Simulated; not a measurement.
**Cs2IrCl6 (started from the K2PtCl6 type) (Fm-3m): how robust is the cRPA U?**

Wanted: the sensitivity and cost of U and J for Cs2IrCl6 (started from the K2PtCl6 type) (Fm-3m).

Method: constrained RPA on LDA, plane waves, PAW.

The structure was built from a prototype and need not be the compound's stable phase.

### Step 1. The starting structure

It takes space group Fm-3m (No. 225, cubic). The conventional cell has a = 9.792 Å, b = 9.792 Å, c = 9.792 Å, α = 90.00°, β = 90.00°, γ = 90.00°. Cs has 12 Cl at 3.46 Å nearest. Nearest to Ir lie 6 Cl at 2.31 Å. Nearest to Cl lie 1 Ir at 2.31 Å and 4 Cs at 3.46 Å. Farther neighbours and most contacts between anions are not listed.

The structure was relaxed with LDA. The structure type comes from a generator and need not be one that this composition takes. The structure was generated from a model, not taken from a measurement. The runs that relaxed it are not among those shown. The program's search for lower electronic states was switched off, so nothing shows that the state found is the lowest. Spin-orbit coupling is left out unless a step names it. The default PAW set here is soft_2. Its files were made with PBE.

### Step 2. Base: Ir t2g, bands v3 to v1, 2×2×2 mesh, medium accuracy

Constrained RPA screens the interaction with every transition except those inside the target bands, which a later many-body model would treat itself.

input.yaml

```yaml
crystal:
  lattice:
    - [4.89616811, 0.0, 4.89616811]
    - [4.89616811, 4.89616811, 0.0]
    - [0.0, 4.89616811, 4.89616811]
  atoms:
    - { symbol: Cs, position: [0.25, 0.25, 0.25] }
    - { symbol: Cs, position: [0.75, 0.75, 0.75] }
    - { symbol: Ir, position: [0.0, 0.0, 0.0] }
    - { symbol: Cl, position: [0.2356019006, 0.2356019006, 0.7643980994] }
    - { symbol: Cl, position: [0.7643980994, 0.7643980994, 0.2356019006] }
    - { symbol: Cl, position: [0.2356019006, 0.7643980994, 0.2356019006] }
    - { symbol: Cl, position: [0.7643980994, 0.2356019006, 0.7643980994] }
    - { symbol: Cl, position: [0.7643980994, 0.2356019006, 0.2356019006] }
    - { symbol: Cl, position: [0.2356019006, 0.7643980994, 0.7643980994] }
kpoints:
  mp_grid: { grid: [4, 4, 4] }
hamiltonian:
  xc: lda
scf:
  occupations: { method: gaussian, width: 0.08 }
  n_extra_bands: 19
  max_iter: 150
  lower_state_search: "off"
output:
  crpa:
    kmesh: [2, 2, 2]
    target_bands: [v3, v1]
    projections: [{ species: Ir, l: d, shell: 5, orbitals: [dxz, dyz, dxy] }]
  local_orbitals:
    kmesh: [4, 4, 4]
    orbitals: [{ species: Ir, l: d, shell: 5, orbitals: [dxz, dyz, dxy] }]
    window: { bands: [v3, v1] }
    seedname: lo
```

The run is started by

```console
> dft run input.yaml --threads 4 --pin off --max-ram 14745MiB --backend cpu --events-out ev --progress --plain --runs-dir out
```

Numbers of over 12 decimals in the logs are rounded to 6 here.

Output:

```text
scf.n_extra_bands = 19 over 39 filled bands (N_el = 77.0): the run solves 58 bands
Engine: dft, aarch64-unknown-linux-gnu
Pseudopotentials: kind: paw
Pseudopotential: Cs, paw, valence charge 9, recommended cutoff 420 eV (normal), Cs.paw
Pseudopotential: Ir, paw, valence charge 17, recommended cutoff 420 eV (normal), Ir.paw
Pseudopotential: Cl, paw, valence charge 7, recommended cutoff 420 eV (normal), Cl.paw
Functional definition: SPW92
  exchange = slater_x
  correlation = pw_c
Crystal: 9 atoms, lattice volume = 234.746 Å³
Basis set: ecut = 420 eV, 4621 PW (Γ)
Bands: 58, of which v1, the nominal top of the filled ones, is band 39 counted from 1 (38 counted from 0)
Symmetry: 48 space group operations
Space group: Fm-3m (ITA 225), of the structure as read, at distance tolerance 6.2e-5 Å
k-points: 8 of 64
Non-local potential: Cs, projectors of the file, l = 0: 3, l = 1: 2, l = 2: 2, l = 3: 2
Non-local potential: Ir, projectors of the file, l = 0: 3, l = 1: 2, l = 2: 2, l = 3: 1
Non-local potential: Cl, projectors of the file, l = 0: 2, l = 1: 2, l = 2: 2
PAW form: soft (Blöchl's): semilocal exchange-correlation on the pseudo side does not see the compensation charge
PAW frozen core: Cs, regenerated for the run's functional, and the local potential with it (the file was generated under x = pbe(κ = 0.804, μ = 0.219515), c = pbe(β = 0.066725))
PAW frozen core: Ir, regenerated for the run's functional, and the local potential with it (the file was generated under x = pbe(κ = 0.804, μ = 0.219515), c = pbe(β = 0.066725))
PAW frozen core: Cl, regenerated for the run's functional, and the local potential with it (the file was generated under x = pbe(κ = 0.804, μ = 0.219515), c = pbe(β = 0.066725))
PAW one-centre angular grid: Cs, 194 points (default); XC on 64 Gauss nodes
PAW one-centre angular grid: Ir, 590 points (default); XC on 64 Gauss nodes
PAW one-centre angular grid: Cl, 110 points (default); XC on 64 Gauss nodes
Initial density: superposition of atomic densities (neutral atoms: chi_scale 0, normalization atom), corrected by the library's trained network
Initial wavefunctions: pseudopotential atomic-orbital guess
Functional: x = slater, c = lda
SCF iter   1: F=—  HF=-28948.946376 eV  |F-HF|=—  |Δ(HF+E_count)|=         —  Δρ=6.30e-3  dr2=9.06e-2  ethr=1.77e-3  ⟨swp⟩=7.0  Hψ=2136  notcnv=0  defer=39
preconditioner: auto → LDOS  [metal: Δε(μ)=0.055 eV  Ē_g=13.513 eV  σ=0.080 eV  W_gap=0.35  n_scr=58 (ndim 8)  ℏωp=20.1 eV  f_vac=0.022  D(μ)=12.91/eV (n_scr^D=136)  β→1.0]
SCF iter   2: F=—  HF=-28948.926836 eV  |F-HF|=—  |Δ(HF+E_count)|=   1.95e-2  Δρ=2.57e-3  dr2=1.97e-2  ethr=1.18e-4  ⟨swp⟩=3.0  Hψ=846  notcnv=0  defer=56
[...]
SCF iter   7: F=—  HF=-28948.922266 eV  |F-HF|=—  |Δ(HF+E_count)|=   1.26e-4  Δρ=5.56e-5  dr2=8.13e-6  ethr=9.56e-7  ⟨swp⟩=2.0  Hψ=507  notcnv=0  defer=56
SCF iter   8: F=—  HF=-28948.922264 eV  |F-HF|=—  |Δ(HF+E_count)|=   2.09e-6  Δρ=7.82e-6  dr2=1.49e-7  ethr=1.06e-8  ⟨swp⟩=2.0  Hψ=693  notcnv=0  defer=59
SCF iter   9: F=-28948.922264 eV  HF=-28948.922264 eV  |F-HF|=8.84e-9  |Δ(HF+E_count)|=   3.66e-9  Δρ=1.81e-6  dr2=1.10e-8  ethr=1.30e-10  ⟨swp⟩=14.2  Hψ=2067  notcnv=0
SCF 1 converged in 9 iterations: F = -28948.922264 eV  dr2 = 1.10e-8
[...]
NSCF: frozen V_eff on 11 k-points
NSCF: frozen V_eff on 3 k-points
[...]
cRPA screening: q 1/8
cRPA screening: q 2/8
cRPA screening: q 6/8 (q-point 4)
SCF converged after 9 iterations
Free energy (F): -28948.922264 eV
Harris-Foulkes:  -28948.922264 eV  (|F-HF|=8.84e-9)
Internal energy: -28948.880572 eV  (E = F + TS)
E sigma→0 (E₀):  -28948.901418 eV
Entropy (-TS):   -0.041692 eV (-4.632 meV/atom)
Fermi energy:    4.831349 eV
--- Per-component energies (eV) ---
  E_band       = -538.400262
  E_kinetic    = 1878.139361
  E_local      = -5067.288157  (includes V_loc(G=0)·N_el)
  E_nonlocal   = 327.011962
  E_hartree    = 1939.721274
  E_xc         = -1248.131477
  E_vxc        = -1282.588172  (∫ρ·V_xc dr)
  E_paw        = -22510.043164  (= ΣΔE_a)
  E_vpaw       = -273.111755  (= ΣTr[D̂ρ^β])
  E_aug_tail   = 0.000629  (compensation charges beyond the density's cutoff)
  E_ewald      = -4270.386666
  E_core_change = 2.095665  (= ΣΔE_core)
  E_smearing   = -0.041692  (= −TS)
  E_closure    = 0.000000  (closes the sum)
  Σ components = -28948.922264   (vs F -28948.922264, Δ=0.00e0)
--- Band table (eV; the first three rows and the last of 8) ---
  k-point 0: bands = [... 35 lower, 3.9114, 4.5984, 4.5984, 4.5984, 7.9001, 7.9001, 9.9936, 9.9936, ... 15 higher]
  k-point 1: bands = [... 35 lower, 3.7893, 4.5561, 4.6768, 4.6768, 7.7103, 7.7103, 10.5275, 10.5275, ... 15 higher]
  k-point 2: bands = [... 35 lower, 3.6187, 4.5028, 4.7279, 4.7279, 7.5581, 7.5581, 11.5212, 11.5212, ... 15 higher]
  k-point 7: bands = [... 35 lower, 3.5923, 4.6286, 4.6286, 4.9096, 7.0787, 7.6453, 11.9992, 12.0601, ... 15 higher]
--- cRPA (band scheme, projected local orbitals): target bands 37..39 (1-based), 3 Wannier function(s), 2×2×2 mesh, 78 bands' worth read of 83 solved, ecut_chi 136.0 eV, v(q+G=0) probe_charge, pair densities all_electron ---
  bands read: the sum over 78 bands ends inside a degenerate multiplet in 4 slots, whose members it reads at an even weight; the widest, k=0: bands 78 to 80 (counted from 1) at 1/3 each
  χ-basis size per q: N_G = 832..869
  window electrons = 5.0000, filled by tetrahedron_uncorrected; constrained ε̄⁻¹(q = 0, 0) head = 0.274407; min gauge Gram eig = 0.5064
  Kanamori averages over each shell's own Wannier functions (sites counted from 0, functions from 1):
    Site 2, 5D, 3 of 5 d orbitals (Wannier functions 1, 2, 3; wannier90's mr 2, 3, 5):
      screened: U = 2.7874 eV, U' = 2.2995 eV, J = 0.1739 eV
      screened, to within: U = 7.3e-3 eV, U' = 7.3e-3 eV, J = 4.8e-4 eV
      bare: V = 9.1111 eV, V' = 8.3358 eV, J = 0.2516 eV
  Hermiticity witness max|P − P†| over intra, direct and exchange elements: 8.88e-15 eV (screened), 1.97e-27 eV (bare)
  Reality witness max|Im| over intra, direct and exchange elements: 2.58e-19 eV (screened), 6.35e-19 eV (bare)
```

It took 24 s on 4 threads of Arm Neoverse V1, shared host; peak memory 1.1 GiB; 87 s of CPU time.

The column dr2 measures how far the density is from self-consistency, as an energy; F and HF (Harris–Foulkes) agree once it is small.

Numbers from this step:

```yaml
u: 2.787 eV
u_prime_inter_orbital: 2.300 eV
j: 0.1739 eV
bare_v: 9.111 eV
bare_j: 0.2516 eV
stated_bound_on_u: 0.007265 eV
u_over_bare_v: 0.3059
electrons_in_the_window: 5.000
head_of_the_constrained_inverse_dielectric_matrix: 0.2744
least_eigenvalue_of_the_projection_s_overlap: 0.5064
target_functions: 3
bands_in_the_sums: 78
r_m_s_miss_of_the_model_bands: 0.003044 eV
width_of_the_target_bands: 0.6849 eV
weight_of_the_projected_orbitals_in_the_window: 0.5262
```

On the Ir t2g shell, screening brings the on-site interaction from 9.1 eV down to U = 2.79 eV.

### Step 3. Changed: 4×4×4 mesh

Edit input.yaml of step 2 so:

```diff
@@ -26,9 +26,4 @@
   crpa:
-    kmesh: [2, 2, 2]
+    kmesh: [4, 4, 4]
     target_bands: [v3, v1]
     projections: [{ species: Ir, l: d, shell: 5, orbitals: [dxz, dyz, dxy] }]
-  local_orbitals:
-    kmesh: [4, 4, 4]
-    orbitals: [{ species: Ir, l: d, shell: 5, orbitals: [dxz, dyz, dxy] }]
-    window: { bands: [v3, v1] }
-    seedname: lo
```

Output:

```text
[...]
Crystal: 9 atoms, lattice volume = 234.746 Å³
Basis set: ecut = 420 eV, 4621 PW (Γ)
Bands: 58, of which v1, the nominal top of the filled ones, is band 39 counted from 1 (38 counted from 0)
Symmetry: 48 space group operations
[...]
k-points: 8 of 64
[...]
SCF iter   1: F=—  HF=-28948.946376 eV  |F-HF|=—  |Δ(HF+E_count)|=         —  Δρ=6.30e-3  dr2=9.06e-2  ethr=1.77e-3  ⟨swp⟩=7.0  Hψ=2136  notcnv=0  defer=39
[...]
SCF iter   9: F=-28948.922264 eV  HF=-28948.922264 eV  |F-HF|=8.84e-9  |Δ(HF+E_count)|=   3.66e-9  Δρ=1.81e-6  dr2=1.10e-8  ethr=1.30e-10  ⟨swp⟩=14.2  Hψ=2067  notcnv=0
SCF 1 converged in 9 iterations: F = -28948.922264 eV  dr2 = 1.10e-8
[...]
NSCF: frozen V_eff on 8 k-points
[...]
cRPA screening: q 1/64
cRPA screening: q 2/64
cRPA screening: q 10/64 (q-point 3)
cRPA screening: q 14/64 (q-point 6)
cRPA screening: q 20/64 (q-point 7)
cRPA screening: q 44/64 (q-point 8)
cRPA screening: q 56/64 (q-point 11)
cRPA screening: q 59/64 (q-point 28)
SCF converged after 9 iterations
Free energy (F): -28948.922264 eV
[...]
Internal energy: -28948.880572 eV  (E = F + TS)
E sigma→0 (E₀):  -28948.901418 eV
Entropy (-TS):   -0.041692 eV (-4.632 meV/atom)
Fermi energy:    4.831349 eV
[...]
--- Band table (eV; the first three rows and the last of 8) ---
  k-point 0: bands = [... 35 lower, 3.9114, 4.5984, 4.5984, 4.5984, 7.9001, 7.9001, 9.9936, 9.9936, ... 15 higher]
  k-point 1: bands = [... 35 lower, 3.7893, 4.5561, 4.6768, 4.6768, 7.7103, 7.7103, 10.5275, 10.5275, ... 15 higher]
  k-point 2: bands = [... 35 lower, 3.6187, 4.5028, 4.7279, 4.7279, 7.5581, 7.5581, 11.5212, 11.5212, ... 15 higher]
  k-point 7: bands = [... 35 lower, 3.5923, 4.6286, 4.6286, 4.9096, 7.0787, 7.6453, 11.9992, 12.0601, ... 15 higher]
[...]
χ-basis size per q: N_G = 832..869
[...]
Site 2, 5D, 3 of 5 d orbitals (Wannier functions 1, 2, 3; wannier90's mr 2, 3, 5):
      screened: U = 2.6852 eV, U' = 2.2119 eV, J = 0.1682 eV
      screened, to within: U = 7.6e-3 eV, U' = 7.6e-3 eV, J = 5.0e-4 eV
      bare: V = 8.7970 eV, V' = 8.0386 eV, J = 0.2439 eV
[...]
```

Wall time 2.4 min (4 threads); peak memory 1.5 GiB.

Numbers from this step:

```yaml
u: 2.685 eV
u_prime_inter_orbital: 2.212 eV
j: 0.1682 eV
bare_v: 8.797 eV
bare_j: 0.2439 eV
stated_bound_on_u: 0.007597 eV
u_over_bare_v: 0.3052
electrons_in_the_window: 5.000
head_of_the_constrained_inverse_dielectric_matrix: 0.2879
least_eigenvalue_of_the_projection_s_overlap: 0.5020
target_functions: 3
bands_in_the_sums: 78
width_of_the_target_bands: 0.6849 eV
weight_of_the_projected_orbitals_in_the_window: 0.5262
```

On the Ir t2g shell, screening brings the on-site interaction from 8.8 eV down to U = 2.69 eV.

### Step 4. Changed: accuracy low

Edit input.yaml of step 3 so:

```diff
@@ -26,4 +26,5 @@
   crpa:
-    kmesh: [4, 4, 4]
+    kmesh: [2, 2, 2]
     target_bands: [v3, v1]
     projections: [{ species: Ir, l: d, shell: 5, orbitals: [dxz, dyz, dxy] }]
+    accuracy: low
```

Output:

```text
[...]
Crystal: 9 atoms, lattice volume = 234.746 Å³
Basis set: ecut = 420 eV, 4621 PW (Γ)
Bands: 58, of which v1, the nominal top of the filled ones, is band 39 counted from 1 (38 counted from 0)
Symmetry: 48 space group operations
[...]
k-points: 8 of 64
[...]
k-point 7: bands = [... 35 lower, 3.5923, 4.6286, 4.6286, 4.9096, 7.0787, 7.6453, 11.9992, 12.0601, ... 15 higher]
[...]
χ-basis size per q: N_G = 832..869
[...]
Site 2, 5D, 3 of 5 d orbitals (Wannier functions 1, 2, 3; wannier90's mr 2, 3, 5):
      screened: U = 2.7726 eV, U' = 2.2880 eV, J = 0.1728 eV
      screened, to within: U = 7.2e-2 eV, U' = 7.2e-2 eV, J = 4.3e-3 eV
      bare: V = 9.1111 eV, V' = 8.3358 eV, J = 0.2516 eV
[...]
[key lines of the parts left out:]
SCF converged after 9 iterations
Free energy (F): -28948.922264 eV
Fermi energy:    4.831349 eV
```

Elapsed: 13 s, on 4 threads; peak memory 1 GiB; 46 s of CPU time.

Numbers from this step:

```yaml
u: 2.773 eV
u_prime_inter_orbital: 2.288 eV
j: 0.1728 eV
bare_v: 9.111 eV
bare_j: 0.2516 eV
stated_bound_on_u: 0.07179 eV
u_over_bare_v: 0.3043
electrons_in_the_window: 5.000
head_of_the_constrained_inverse_dielectric_matrix: 0.2730
least_eigenvalue_of_the_projection_s_overlap: 0.5064
target_functions: 3
bands_in_the_sums: 78
width_of_the_target_bands: 0.6849 eV
weight_of_the_projected_orbitals_in_the_window: 0.5262
```

On the Ir t2g shell, screening brings the on-site interaction from 9.1 eV down to U = 2.77 eV.

### Step 5. Changed: sums over states

Edit input.yaml of step 4 so:

```diff
@@ -29,2 +29,4 @@
     projections: [{ species: Ir, l: d, shell: 5, orbitals: [dxz, dyz, dxy] }]
-    accuracy: low
+    accuracy: sum_over_states
+    n_empty_bands: 78
+    ecut_chi: 250
```

Output:

```text
[...]
Crystal: 9 atoms, lattice volume = 234.746 Å³
Basis set: ecut = 420 eV, 4621 PW (Γ)
Bands: 58, of which v1, the nominal top of the filled ones, is band 39 counted from 1 (38 counted from 0)
Symmetry: 48 space group operations
[...]
k-points: 8 of 64
[...]
χ-basis size per q: N_G = 2085..2120
[...]
U and J over all bands: no bound (output.crpa.accuracy: sum_over_states); those below are of the sums over the bands read on the sphere of ecut_chi, with what the atoms add
[...]
Site 2, 5D, 3 of 5 d orbitals (Wannier functions 1, 2, 3; wannier90's mr 2, 3, 5):
      screened: U = 2.8919 eV, U' = 2.3342 eV, J = 0.1966 eV
      bare: V = 9.1111 eV, V' = 8.3358 eV, J = 0.2516 eV
[...]
[key lines of the parts left out:]
SCF converged after 9 iterations
Free energy (F): -28948.922264 eV
Fermi energy:    4.831349 eV
```

Elapsed: 14 s, on 4 threads; peak memory 0.96 GiB; 52 s of CPU time.

This variant gives U = 2.89 eV against 2.79 eV. It is a finite sum over empty states with no bound on its error and stays out of the table below.

(Continued in part 2 of 2.)

[Paths, hosts, dates, memory and timing lines, banners, echoed tables and standing remarks are left out of the program output.]

[Logs are printed without paths, hosts, clocks, repeated set-up lines and the standing remarks that a program may print on its own settings, such as how far it seeks lower states.]

[Runs of the session that timed out or met a known fault of the program may be left out.]

[Hosts, paths, dates, database ids (printed as entryN), source tags and the programs' standing remarks are cut or masked in the printed files.]
